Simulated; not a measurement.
Consider W wire along [100], 16 atoms a period.

The cell holds 16 atoms: 16 W. Cell: a = 16.310 Å, b = 16.310 Å, c = 3.063 Å, α = 90.0°, β = 90.0°, γ = 90.0°. Vacuum lies along a and b. The structure's axis is c.

```xyz
16
Lattice="16.3100 0.0000 0.0000 0.0000 16.3100 0.0000 0.0000 0.0000 3.0629" Properties=species:S:1:pos:R:3
W     3.5713    8.1550    0.0000
W     6.5827    4.9918    0.0000
W     6.5478    8.1550    0.0000
W     6.5827   11.3182    0.0000
W     9.7273    4.9918    0.0000
W     9.7622    8.1550    0.0000
W     9.7273   11.3182    0.0000
W    12.7387    8.1550    0.0000
W     4.9918    6.5827    1.5315
W     4.9918    9.7273    1.5315
W     8.1550    3.5713    1.5315
W     8.1550    6.5478    1.5315
W     8.1550    9.7622    1.5315
W     8.1550   12.7387    1.5315
W    11.3182    6.5827    1.5315
W    11.3182    9.7273    1.5315
```

Method: DFT PBE, plane waves, PAW; bands of a perfect wire; PAW set soft_1. Run with cutoff 420 eV, 1×1×27 k-mesh, Fermi-Dirac occupations, smearing width 0.05 eV, PAW set soft 1. Spin-orbit coupling is left out.

Question: Give the electronic bands at this level of theory.

An even count of 224 valence electrons could fill 112 bands, but bands overlap in energy here, so the system is a metal. Of the bands kept, 3 cross the Fermi level on this path.

Electronic bands along the path, in eV, zero at the Fermi level; # counts the bands kept:

| point | #45 | #46 | #47 | #48 | #49 | #50 | #51 | #52 |
| --- | --- | --- | --- | --- | --- | --- | --- | --- |
| Γ | -0.43 | -0.42 | -0.15 | -0.14 | -0.14 | 0.13 | 0.13 | 0.20 |
| halfway | -0.98 | -0.81 | -0.14 | -0.14 | 0.11 | 0.25 | 0.38 | 0.38 |
| Z | -0.28 | -0.28 | 0.20 | 0.20 | 0.68 | 0.68 | 1.02 | 1.02 |

Run time: 2.3 min on 4 threads of Arm Neoverse V2, shared host (SCF, bands and DOS, PBE, W, 16 atoms, k-mesh 1×1×27, cutoff 420 eV).

[Logs are printed without paths, hosts, clocks, repeated set-up lines and the standing remarks that a program may print on its own settings, such as how far it seeks lower states.]

[Hosts, paths, dates, database ids (printed as entryN), source tags and the programs' standing remarks are cut or masked in the printed files.]
